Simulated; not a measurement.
# Simulated STM of Zr(0001)-c(4x2)-Si, hcp site

What would an STM show on Zr(0001)-c(4x2)-Si, hcp site at several biases?

Method: plane-wave DFT, PBEsol, built-in PAW, in the first sound run; inputs show where later runs differ.

This is a report of a sequence of runs, with most program output left out.

### Step 1. The structure

The cell holds 17 atoms: 16 Zr and 1 Si. Cell: a = 6.460 Å, b = 5.595 Å, c = 26.961 Å, α = 90.0°, β = 90.0°, γ = 90.0°. Vacuum lies along c.

### Step 2. Relaxing the slab

The structure is relaxed first, because levels and dipoles at a surface follow the positions of the outer atoms.

Input file input.yaml:

```yaml
crystal:
  lattice:
    - [6.46, 0.0, 0.0]
    - [0.0, 5.5945241084, 0.0]
    - [0.0, 0.0, 26.9606617917]
  atoms:
    - { symbol: Zr, position: [0.0, 0.33333333, 0.31527416] }
    - { symbol: Zr, position: [0.25, 0.83333333, 0.31527416] }
    - { symbol: Zr, position: [0.5, 0.33333333, 0.31527416] }
    - { symbol: Zr, position: [0.75, 0.83333333, 0.31527416] }
    - { symbol: Zr, position: [0.0, 0.0, 0.41069819] }
    - { symbol: Zr, position: [0.25, 0.5, 0.41069819] }
    - { symbol: Zr, position: [0.5, 0.0, 0.41069819] }
    - { symbol: Zr, position: [0.75, 0.5, 0.41069819] }
    - { symbol: Zr, position: [0.0, 0.33333333, 0.50612222] }
    - { symbol: Zr, position: [0.25, 0.83333333, 0.50612222] }
    - { symbol: Zr, position: [0.5, 0.33333333, 0.50612222] }
    - { symbol: Zr, position: [0.75, 0.83333333, 0.50612222] }
    - { symbol: Zr, position: [0.0, 0.0, 0.6015462501] }
    - { symbol: Zr, position: [0.25, 0.5, 0.6015462501] }
    - { symbol: Zr, position: [0.5, 0.0, 0.6015462501] }
    - { symbol: Zr, position: [0.75, 0.5, 0.6015462501] }
    - { symbol: Si, position: [0.5, 0.3333333333, 0.68472584] }
kpoints:
  mp_grid: { grid: [5, 5, 1] }
hamiltonian:
  xc: pbesol
scf:
  occupations: { method: fermi_dirac, width: 0.1 }
  convergence: { dr2_threshold: 1.0e-08 }
efield:
  axis: 3
  dipole_correction: true
  ramp_position: 0.97
  ramp_width: 0.06
relax:
  f_tol: 0.015
  max_steps: 90
  constraints: [{ sites: [0, 1, 2, 3, 4, 5, 6, 7] }]
output:
  write_potential: true
  write_density: true
  volumetric_format: npy
```

On the command line:

```console
dft run input.yaml --threads 4 --pin off --max-ram 6144MiB --backend cpu --events-out ev --progress --plain --runs-dir out
```

Run time: 8.4 min. Hardware: 4 threads of Arm Neoverse N1, shared host; peak memory 2.6 GiB.

Relaxation path:

```
step  energy less that of the first step (eV)  largest force component (eV/Å)
   1                                   0.0000                          2.0191
   2                                  -0.4246                          1.0343
   3                                  -0.5446                          0.2649
   4                                  -0.5753                          0.1342
   5                                  -0.5288                          0.2125
   6                                  -0.5861                          0.0253
   7                                  -0.5867                          0.0192
   8                                  -0.5868                          0.0116
```

Relaxation step 5 was tried and not accepted.

Forces are held to the 2 operations that the run works with; a distortion that breaks them can't arise in this run.

The atoms that moved most (Å):

```
atom      dx      dy      dz  length
Si17   0.000  -0.027  -0.485   0.486
Zr14   0.034  -0.075  -0.167   0.186
Zr16  -0.034  -0.075  -0.167   0.186
Zr15   0.000   0.010  -0.144   0.144
Zr11   0.000   0.073  -0.091   0.117
Zr10  -0.057   0.053   0.043   0.089
Zr12   0.057   0.053   0.043   0.089
 Zr9   0.000  -0.044  -0.010   0.045
```

Final coordinates:

```cif
data_structure
_symmetry_space_group_name_H-M 'P 1'
_symmetry_Int_Tables_number 1
_cell_length_a 6.4600
_cell_length_b 5.5945
_cell_length_c 26.9607
_cell_angle_alpha 90.000
_cell_angle_beta 90.000
_cell_angle_gamma 90.000
_cell_volume 974.38
loop_
_atom_site_label
_atom_site_type_symbol
_atom_site_fract_x
_atom_site_fract_y
_atom_site_fract_z
_atom_site_occupancy
Zr1 Zr 0.00000 0.33333 0.31527 1
Zr2 Zr 0.25000 0.83333 0.31527 1
Zr3 Zr 0.50000 0.33333 0.31527 1
Zr4 Zr 0.75000 0.83333 0.31527 1
Zr5 Zr 0.00000 0.00000 0.41070 1
Zr6 Zr 0.25000 0.50000 0.41070 1
Zr7 Zr 0.50000 0.00000 0.41070 1
Zr8 Zr 0.75000 0.50000 0.41070 1
Zr9 Zr 0.00000 0.32554 0.50576 1
Zr10 Zr 0.24115 0.84289 0.50770 1
Zr11 Zr 0.50000 0.34642 0.50274 1
Zr12 Zr 0.75885 0.84289 0.50770 1
Zr13 Zr 0.00000 0.00471 0.60237 1
Zr14 Zr 0.25526 0.48668 0.59534 1
Zr15 Zr 0.50000 0.00176 0.59621 1
Zr16 Zr 0.74474 0.48668 0.59534 1
Si17 Si 0.50000 0.32844 0.66672 1
```

Numbers from this step:

```
energy at zero smearing        : -66671.6746 eV
work function, upper face      : 4.804 eV
work function, lower face      : 4.265 eV
dipole along the normal        : -0.1077 e·Å
step between the vacuum levels : 0.5392 eV
```

The relaxation took 8 steps and lowered the energy by 0.59 eV; the largest force on the free atoms ends at 0.012 eV/Å.

The work function of the upper face is 4.80 eV.

### Step 3. Images and spectra

This step: plane-wave DFT, PBEsol, built-in PAW; Tersoff-Hamann images.

In the Tersoff-Hamann model the current follows the density of the states between the Fermi level and the bias, at the tip's place. That density is a faint tail, so the mesh is dense, empty bands are added and converged tightly, and narrow windows give the spectrum.

Input file input.yaml:

```yaml
crystal:
  lattice:
    - [6.46, 0.0, 0.0]
    - [0.0, 5.5945241084, 0.0]
    - [0.0, 0.0, 26.9606617917]
  atoms:
    - { symbol: Zr, position: [0.0, 0.33333333, 0.31527416] }
    - { symbol: Zr, position: [0.25, 0.83333333, 0.31527416] }
    - { symbol: Zr, position: [0.5, 0.33333333, 0.31527416] }
    - { symbol: Zr, position: [0.75, 0.83333333, 0.31527416] }
    - { symbol: Zr, position: [0.0, 0.0, 0.41069819] }
    - { symbol: Zr, position: [0.25, 0.5, 0.41069819] }
    - { symbol: Zr, position: [0.5, 0.0, 0.41069819] }
    - { symbol: Zr, position: [0.75, 0.5, 0.41069819] }
    - { symbol: Zr, position: [0.0, 0.3255376205, 0.5057648989] }
    - { symbol: Zr, position: [0.2411500649, 0.8428876203, 0.5076986378] }
    - { symbol: Zr, position: [0.5, 0.3464152292, 0.5027432734] }
    - { symbol: Zr, position: [0.7588499351, 0.8428876203, 0.5076986378] }
    - { symbol: Zr, position: [0.0, 0.0047092248, 0.6023731953] }
    - { symbol: Zr, position: [0.2552597296, 0.4866756311, 0.5953442786] }
    - { symbol: Zr, position: [0.5, 0.0017598501, 0.5962050333] }
    - { symbol: Zr, position: [0.7447402704, 0.4866756311, 0.5953442786] }
    - { symbol: Si, position: [0.5, 0.3284385862, 0.6667247801] }
kpoints:
  mp_grid: { grid: [10, 12, 1] }
hamiltonian:
  xc: pbesol
scf:
  occupations: { method: fermi_dirac, width: 0.05 }
  convergence: { dr2_threshold: 1.0e-09 }
  n_extra_bands: 33
efield:
  axis: 3
  dipole_correction: true
  ramp_position: 0.97
  ramp_width: 0.06
output:
  band_densities:
    - { e_range: [-0.1, 0] }
    - { e_range: [-0.5, 0] }
    - { e_range: [-1.0, 0] }
    - { e_range: [0, 0.1] }
    - { e_range: [0, 0.5] }
    - { e_range: [0, 1.0] }
    - { e_range: [-2.0, -1.8] }
    - { e_range: [-1.8, -1.6] }
    - { e_range: [-1.6, -1.4] }
    - { e_range: [-1.4, -1.2] }
    - { e_range: [-1.2, -1.0] }
    - { e_range: [-1.0, -0.8] }
    - { e_range: [-0.8, -0.6] }
    - { e_range: [-0.6, -0.4] }
    - { e_range: [-0.4, -0.2] }
    - { e_range: [-0.2, 0.0] }
    - { e_range: [0.0, 0.2] }
    - { e_range: [0.2, 0.4] }
    - { e_range: [0.4, 0.6] }
    - { e_range: [0.6, 0.8] }
    - { e_range: [0.8, 1.0] }
    - { e_range: [1.0, 1.2] }
    - { e_range: [1.2, 1.4] }
    - { e_range: [1.4, 1.6] }
    - { e_range: [1.6, 1.8] }
    - { e_range: [1.8, 2.0] }
  band_residual_tolerance: 0.0001
  dos: { projected: true, e_range: [-5, 4] }
  write_potential: true
  write_density: true
  volumetric_format: npy
```

It took 16 min on 4 threads; peak memory 5.2 GiB.

Numbers from this step:

```yaml
energy_at_zero_smearing: -66671.6909 eV
work_function_upper_face: 4.821 eV
work_function_lower_face: 4.285 eV
dipole_along_the_normal: -0.1070 e·Å
decay_constant_at_minus_0p1_v: 1.247 Å⁻¹
decay_constant_at_minus_0p5_v: 1.235 Å⁻¹
decay_constant_at_minus_1_v: 1.258 Å⁻¹
decay_constant_at_plus_0p1_v: 1.244 Å⁻¹
decay_constant_at_plus_0p5_v: 1.208 Å⁻¹
decay_constant_at_plus_1_v: 1.174 Å⁻¹
step_between_the_vacuum_levels: 0.5359 eV
```

Tip height over the top atom over a1 and a2. Constant current at the density 8.913e-07 e/Å^3, sample bias +0.5 V.

Values in Å, 12 rows by 16 columns, each cell a mean:
```
3.91 3.93 3.99 4.08 4.19 4.29 4.36 4.41 4.41 4.38 4.32 4.22 4.12 4.02 3.95 3.91
3.90 3.91 3.94 3.99 4.06 4.14 4.20 4.24 4.25 4.22 4.16 4.09 4.01 3.96 3.92 3.90
3.91 3.92 3.94 3.99 4.06 4.13 4.20 4.24 4.24 4.21 4.16 4.08 4.01 3.96 3.92 3.91
3.93 3.95 4.01 4.10 4.21 4.32 4.40 4.45 4.45 4.42 4.35 4.25 4.14 4.04 3.96 3.93
3.96 4.00 4.11 4.25 4.39 4.51 4.59 4.65 4.65 4.62 4.55 4.44 4.30 4.16 4.03 3.97
4.00 4.07 4.22 4.38 4.54 4.67 4.75 4.80 4.81 4.77 4.70 4.59 4.44 4.28 4.11 4.02
4.05 4.13 4.31 4.49 4.65 4.78 4.86 4.91 4.92 4.88 4.81 4.70 4.55 4.37 4.18 4.07
4.07 4.16 4.35 4.53 4.69 4.82 4.90 4.95 4.96 4.92 4.86 4.74 4.59 4.41 4.21 4.09
4.07 4.16 4.35 4.53 4.69 4.82 4.90 4.95 4.96 4.92 4.85 4.74 4.59 4.41 4.21 4.09
4.03 4.11 4.29 4.47 4.63 4.76 4.84 4.89 4.89 4.86 4.79 4.68 4.53 4.36 4.17 4.05
3.98 4.05 4.21 4.37 4.53 4.65 4.73 4.78 4.79 4.75 4.69 4.57 4.43 4.27 4.09 4.00
3.94 3.98 4.10 4.24 4.38 4.50 4.58 4.63 4.63 4.60 4.53 4.43 4.29 4.15 4.02 3.95
```
Columns: a1 from 0 to 0.978; rows upwards: a2 from 0 to 0.95.

Tip height over the top atom over a1 and a2. Constant current at the density 8.042e-05 e/Å^3, sample bias +1 V.

Ten even steps from '_' (2.39 Å) to '@' (3.57 Å):
```
____________....::----------::::..____________
______________......::::::::....______________
____________________........__________________
______________________....____________________
____________......................____________
..............::::----------::::::............
..........::::--====++++++====----::..........
........::----==++**********++++==--::........
......::::--==++**############**++==--::......
......::--==++**##%%%%%%%%%%####**++==::......
......::--++**##%%%%@@@@@@@@%%##**++==--::....
......::==++**##%%@@@@@@@@@@%%%%##**==--::....
__....::==++**##%%@@@@@@@@@@@@%%##**==--::....
__....::==++**##%%@@@@@@@@@@@@%%##**==--::..__
____..::--++**##%%@@@@@@@@@@%%%%##++==::..____
______..--==**##%%%%@@@@@@%%%%##**++--::..____
______..::--++**##%%%%%%%%%%##**++==--..______
________..::==++**##########**++==--::..______
________..::--==++++********++==--::..________
__________..::----==++++++====--::..__________
```
Columns: a1 from 0 to 0.978; rows upwards: a2 from 0 to 0.95.

Tip height over the top atom over a1 and a2. Constant current at the density 6.461e-05 e/Å^3, sample bias -0.5 V.

Values in Å, 12 rows by 16 columns, each cell a mean:
```
1.88 1.91 2.01 2.15 2.32 2.49 2.61 2.68 2.69 2.64 2.54 2.38 2.21 2.05 1.94 1.89
2.04 2.04 2.07 2.11 2.18 2.27 2.34 2.39 2.40 2.36 2.30 2.21 2.13 2.08 2.05 2.04
2.18 2.18 2.20 2.23 2.29 2.36 2.43 2.48 2.48 2.45 2.39 2.31 2.25 2.21 2.18 2.18
2.30 2.32 2.38 2.47 2.59 2.72 2.82 2.88 2.89 2.84 2.76 2.64 2.51 2.41 2.33 2.31
2.39 2.42 2.53 2.68 2.85 3.00 3.10 3.17 3.18 3.13 3.05 2.91 2.74 2.58 2.45 2.40
2.44 2.50 2.66 2.85 3.05 3.21 3.31 3.37 3.38 3.34 3.25 3.11 2.92 2.73 2.55 2.46
2.46 2.55 2.75 2.97 3.18 3.34 3.44 3.51 3.52 3.47 3.39 3.24 3.05 2.83 2.60 2.48
2.42 2.53 2.77 3.01 3.22 3.39 3.49 3.55 3.56 3.52 3.43 3.28 3.09 2.86 2.60 2.45
2.32 2.45 2.72 2.98 3.20 3.37 3.48 3.54 3.55 3.50 3.42 3.27 3.06 2.82 2.53 2.35
2.12 2.27 2.58 2.86 3.09 3.27 3.38 3.45 3.46 3.41 3.32 3.16 2.95 2.68 2.36 2.16
1.90 2.05 2.37 2.67 2.91 3.10 3.22 3.29 3.30 3.25 3.15 2.98 2.76 2.48 2.15 1.93
1.78 1.88 2.14 2.41 2.66 2.86 2.98 3.05 3.06 3.01 2.91 2.73 2.50 2.23 1.95 1.80
```
Columns: a1 from 0 to 0.978; rows upwards: a2 from 0 to 0.95.

Tip height over the top atom over a1 and a2. Constant current at the density 1.185e-04 e/Å^3, sample bias -1 V.

Ten even steps from '0' (1.97 Å) to '9' (3.56 Å):
```
00001233445555443221000
00001122334443332210000
00001112233333222110000
00011122233333222111100
11111223344444333221111
11122334455555544322111
11223345566666655432211
22233456677777766543222
22234567788888776654322
22345677889998887654322
22345678899999987765332
22345678999999988765432
22345678999999988765432
22345678999999988765422
12345678999999988765321
11245678899999887654321
01234567888998877654210
00124566778888776543210
00123456677777665432100
00012345566666554321100
```
Columns: a1 from 0 to 0.978; rows upwards: a2 from 0 to 0.95.

Density over a1 and a2. Constant height 4.5 Å over the top atom, sample bias -0.5 V.

Values in units of 1e-6 e/Å³, 12 rows by 16 columns, each cell a mean:
```
0.3 0.3 0.4 0.6 0.7 0.9 1.1 1.2 1.2 1.1 1.0 0.8 0.6 0.5 0.4 0.3
0.3 0.3 0.4 0.5 0.6 0.7 0.9 0.9 0.9 0.9 0.8 0.7 0.5 0.4 0.3 0.3
0.4 0.4 0.5 0.6 0.7 0.8 0.9 1.0 1.0 1.0 0.9 0.7 0.6 0.5 0.4 0.4
0.5 0.5 0.6 0.8 1.0 1.3 1.5 1.6 1.6 1.5 1.3 1.1 0.9 0.7 0.6 0.5
0.6 0.7 0.9 1.1 1.5 1.9 2.2 2.5 2.5 2.3 2.0 1.6 1.2 0.9 0.7 0.6
0.7 0.8 1.1 1.5 2.0 2.6 3.1 3.5 3.6 3.3 2.8 2.2 1.7 1.2 0.9 0.8
0.8 0.9 1.3 1.8 2.5 3.3 4.0 4.6 4.6 4.3 3.6 2.8 2.0 1.4 1.0 0.8
0.8 1.0 1.3 1.9 2.7 3.6 4.4 5.0 5.1 4.7 3.9 3.0 2.2 1.5 1.1 0.9
0.8 0.9 1.3 1.8 2.6 3.5 4.3 4.9 5.0 4.5 3.8 2.9 2.1 1.4 1.0 0.8
0.6 0.7 1.0 1.5 2.2 2.9 3.5 4.0 4.1 3.7 3.2 2.4 1.7 1.2 0.8 0.6
0.5 0.6 0.8 1.2 1.6 2.2 2.6 3.0 3.0 2.8 2.4 1.8 1.3 0.9 0.6 0.5
0.4 0.4 0.6 0.8 1.1 1.5 1.8 2.0 2.0 1.9 1.6 1.2 0.9 0.7 0.5 0.4
```
Columns: a1 from 0 to 0.978; rows upwards: a2 from 0 to 0.95.

Table of local density of states 4 A over the top atom by energy, zero at the Fermi level; values in e/(Å³ eV):

```
energy (eV)  mean over the cell  over Si (atom 17)  over Zr (atom 13)
      -1.90              1.7e-6             5.7e-6             4.2e-7
      -1.70              2.0e-6             6.1e-6             4.0e-7
      -1.50              3.8e-6             9.9e-6             1.1e-6
      -1.30              3.7e-6             9.3e-6             1.6e-6
      -1.10              6.7e-6             1.9e-5             1.9e-6
      -0.90              9.5e-6             3.4e-5             2.0e-6
      -0.70              6.8e-6             2.5e-5             1.1e-6
      -0.50              9.1e-6             3.0e-5             1.6e-6
      -0.30              1.7e-5             6.0e-5             2.7e-6
      -0.10              6.6e-6             2.6e-5             1.4e-6
      -0.05              6.0e-6             2.4e-5             1.4e-6
       0.05              3.7e-6             1.4e-5             1.1e-6
       0.10              3.8e-6             1.4e-5             1.3e-6
       0.30              6.6e-6             2.4e-5             1.8e-6
       0.50              8.1e-6             3.3e-5             1.4e-6
       0.70              8.2e-6             2.3e-5             3.5e-6
       0.90              1.2e-5             3.5e-5             5.1e-6
       1.10              1.2e-5             3.5e-5             4.6e-6
       1.30              1.7e-5             3.6e-5             8.4e-6
       1.50              1.5e-5             4.5e-5             8.3e-6
       1.70              2.7e-5             9.2e-5             6.5e-6
       1.90              1.1e-5             2.4e-5             3.3e-6
```

States from -0.5 to 0 eV. Table of planar mean of the window's density by height over the top atom:

```
height over the top atom (Å)  planar mean of the window's density (e/Å³)
                        1.50                                     0.00204
                        1.75                                     0.00120
                        2.00                                      6.9e-4
                        2.25                                      3.9e-4
                        2.50                                      2.1e-4
                        2.75                                      1.2e-4
                        3.00                                      6.5e-5
                        3.25                                      3.5e-5
                        3.50                                      1.9e-5
                        3.75                                      1.0e-5
                        4.00                                      5.6e-6
                        4.25                                      3.0e-6
                        4.50                                      1.6e-6
                        4.75                                      8.7e-7
                        5.00                                      4.6e-7
                        5.25                                      2.5e-7
                        5.50                                      1.3e-7
                        5.75                                      7.2e-8
                        6.00                                      3.8e-8
                        6.25                                      2.1e-8
                        6.50                                      1.1e-8
                        6.75                                      5.9e-9
                        7.00                                      3.2e-9
```

Projected DOS per atom over height of the atomic layer and energy from the Fermi level. Layers: Zr4 Zr4 Zr4 Zr4 Si from below.

Ten even steps from '_' (0.02 states/eV) to '@' (2.21 states/eV), each cell a mean:
```
--::..::__
****++++::
++**####--
**##%%@@==
%%####@@::
@@++++##::
@@++==++..
%%====++--
++==++++**
##%%**++++
**++++**++
==--==++++
==**++==--
++****++--
--++++==..
::--==--..
........__
____..____
__________
__________
__________
__________
```
Columns: height of the atomic layer (Å) from 8.5 to 18.0 (not evenly spaced); rows upwards: energy from the Fermi level (eV) from -4.97 to 2.24.

Band density in the ca plane at fractional y = 0.326, with atoms of Zr and Si within 0.2 Å of it.

Ten steps, logarithmic in the rise over the least value, from '0' (0.00 × 1e-2 Å⁻³) to '9' (2.27 × 1e-2 Å⁻³), each cell a mean:
```
98754467777778876556665432110000000000000000
87654567776677655566665432110000000000000000
76555566665666554567764332110000000000000000
66566766655566554457764322221100000000000000
66566766666666555567764333332110000000000000
76655666666667666666655445554210000000000000
97655567777788876665455545665321000000000000
98754467777889876665445545776421000000000000
98754467777888876665445534776421000000000000
98654467777789876665455545675421000000000000
87655566766777766666555545654321000000000000
76566666666666666666654444443210000000000000
66567766655566555567764333222100000000000000
76556666665566554467764322211000000000000000
86655566666677655567765432110000000000000000
98654467777778765566665432110000000000000000
98754567778878986556665432100000000000000000
```
Columns run along c (16.0 Å, from fractional 0.34 to 0.93 of the cell), rows up along a (6.5 Å). Atoms in or near the plane, at fractional coordinates: Zr at (0.51, 0.00), Zr at (0.50, 0.50), Si at (0.67, 0.50).

Band density in the ca plane at fractional y = 0.326, with atoms of Zr and Si within 0.2 Å of it.

Values in Å⁻³, 9 rows by 16 columns, each cell a mean:
```
0.044 0.015 0.020 0.025 0.040 0.031 0.017 0.029 0.014 0.003 0.001 0.000 0.000 0.000 0.000 0.000
0.020 0.017 0.019 0.018 0.024 0.014 0.016 0.030 0.008 0.004 0.001 0.000 0.000 0.000 0.000 0.000
0.017 0.018 0.021 0.021 0.022 0.015 0.022 0.024 0.013 0.012 0.005 0.001 0.000 0.000 0.000 0.000
0.037 0.016 0.021 0.025 0.051 0.036 0.020 0.018 0.029 0.032 0.018 0.002 0.000 0.000 0.000 0.000
0.050 0.017 0.021 0.026 0.055 0.042 0.017 0.019 0.032 0.035 0.026 0.002 0.000 0.000 0.000 0.000
0.029 0.016 0.022 0.024 0.042 0.029 0.022 0.019 0.025 0.027 0.014 0.001 0.000 0.000 0.000 0.000
0.016 0.018 0.020 0.019 0.020 0.014 0.019 0.027 0.010 0.008 0.004 0.001 0.000 0.000 0.000 0.000
0.025 0.016 0.019 0.019 0.028 0.016 0.016 0.029 0.010 0.003 0.001 0.000 0.000 0.000 0.000 0.000
0.048 0.015 0.021 0.028 0.041 0.039 0.017 0.029 0.015 0.003 0.001 0.000 0.000 0.000 0.000 0.000
```
Columns run along c (16.0 Å, from fractional 0.34 to 0.93 of the cell), rows up along a (6.5 Å). Atoms in or near the plane, at fractional coordinates: Zr at (0.51, 0.00), Zr at (0.50, 0.50), Si at (0.67, 0.50).

[end of part 1 of 2]

[Logs are printed without paths, hosts, clocks, repeated set-up lines and the standing remarks that a program may print on its own settings, such as how far it seeks lower states.]

[Hosts, paths, dates, database ids (printed as entryN), source tags and the programs' standing remarks are cut or masked in the printed files.]
